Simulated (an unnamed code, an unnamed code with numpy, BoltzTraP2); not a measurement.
# NaAgBr2 (invented, alpha-NaFeO2 type): |S| of electrons against n = N_ionised, fitted and tested on a withheld row

System: NaAgBr2 (invented, alpha-NaFeO2 type), 1 Na, 1 Ag and 2 Br in the cell, space group R-3m. Cell as run: a = 6.984, b = 6.984, c = 6.984 Å, angles 34.5, 34.5, 34.5°, 4 atoms. From the study “NaAgBr2 (invented, alpha-NaFeO2 type): polar coupling, polarons and model mobilities”.

Method: DFT PBEsol, scalar-relativistic, plane waves, PAW (unnamed code). Settings shared by all rows: cutoff 420 eV. The relaxation-time mobilities include in-scattering, computed again from the inputs after a first pass without it. The continuum model cannot tell whether a carrier traps itself on a few atoms, as holes do in many halides and oxides. Two models stand side by side: the polaron model dresses the carrier and counts polar modes alone, while the relaxation-time model keeps the bare mass and adds acoustic and impurity scattering, so their mobilities need not agree. Hellwarth's formula also reads low where kT is well under the phonon energy, by about 3kT/2ħω. These are closed-form models on parabolic, isotropic bands, good for trends.

Parabolic valleys; elastic rates added, polar scattering with in-scattering (Rode's ladder).

The table, with one value held back:

| n = N_ionised (cm⁻³) | \|S\| of electrons (μV/K) |
| --- | --- |
| 1.000e15 | 914 |
| 1.000e16 | ? |
| 1.000e17 | 522 |
| 1.000e18 | 334 |
| 1.000e19 | 158 |
| 1.000e20 | 45 |

What |S| of electrons should the row at n = N_ionised = 1.000e16 cm⁻³ hold? Fit a suitable law to the other rows.

**Law.** For a non-degenerate semiconductor the Seebeck coefficient moves by (k/e) ln 10 = 198 μV/K for each decade of carriers, a straight line in log10 n. Only rows with |S| over 200 μV/K (a picked bound, near the onset of degeneracy) and past any maximum of |S| are used. In symbols, S = c0 + c1 log10 n, with |S| of electrons in μV/K.

**Fit.** Least squares on 3 rows: the means are 16.6667 for log10 n and 590 for the value; the sums about the means are Sxx = 4.66667 and Sxy = -904. So c1 = Sxy/Sxx = -193.71 and c0 = 590 − c1 × 16.6667 = 3818.57.

| n = N_ionised (cm⁻³) | log10 n | computed | fit | computed − fit |
| --- | --- | --- | --- | --- |
| 1.000e15 | 15 | 914 | 912.9 | 1.1 |
| 1.000e17 | 17 | 522 | 525.5 | -3.5 |
| 1.000e18 | 18 | 334 | 331.8 | 2.2 |

The slope is -194 μV/K a decade, 98 % of the non-degenerate 198.

**Prediction.** At n = N_ionised = 1.000e16 cm⁻³, log10 n = 16, so the law predicts 719.2 μV/K. The computed value is 716 μV/K, 3.2 below the prediction (0.4 % of it). The row lies between fitted rows, so this is an interpolation.

Measured cost of this study's runs, whether or not they are used above (PBEsol, NaAgBr2, 4 atoms), all on 2 threads of Intel Xeon Platinum 8488C (Sapphire Rapids), shared host:

| program | run | k-mesh | cutoff | dense mesh | runs | wall time |
| --- | --- | --- | --- | --- | --- | --- |
| unnamed code | SCF | 6×6×6 | 420 eV | – | 2 | 1.6 to 1.7 s each |
| unnamed code | cell relaxation | 9×9×9 | 420 eV | – | 3 | 9.8 to 34 s each |
| unnamed code | SCF, dense-mesh levels and bands, from a saved state | 9×9×9 | 420 eV | 18×18×18 | 1 | 28 s |
| unnamed code | SCF and states at listed k-points, from a saved state | 9×9×9 | 420 eV | – | 1 | 11 s |
| BoltzTraP2 | BoltzTraP2 interpolation and integration | – | – | 18×18×18 | 1 | 8.1 s |
| unnamed code | relaxation of atoms and states at listed k-points | 6×6×6 | 420 eV | – | 6 | 5.3 to 13 s each |
| unnamed code | DFPT phonons | 9×9×9 | 420 eV | – | 1 | 5.8 min |

[Hosts, paths, dates, database ids (printed as entryN), source tags and the programs' standing remarks are cut or masked in the printed files.]
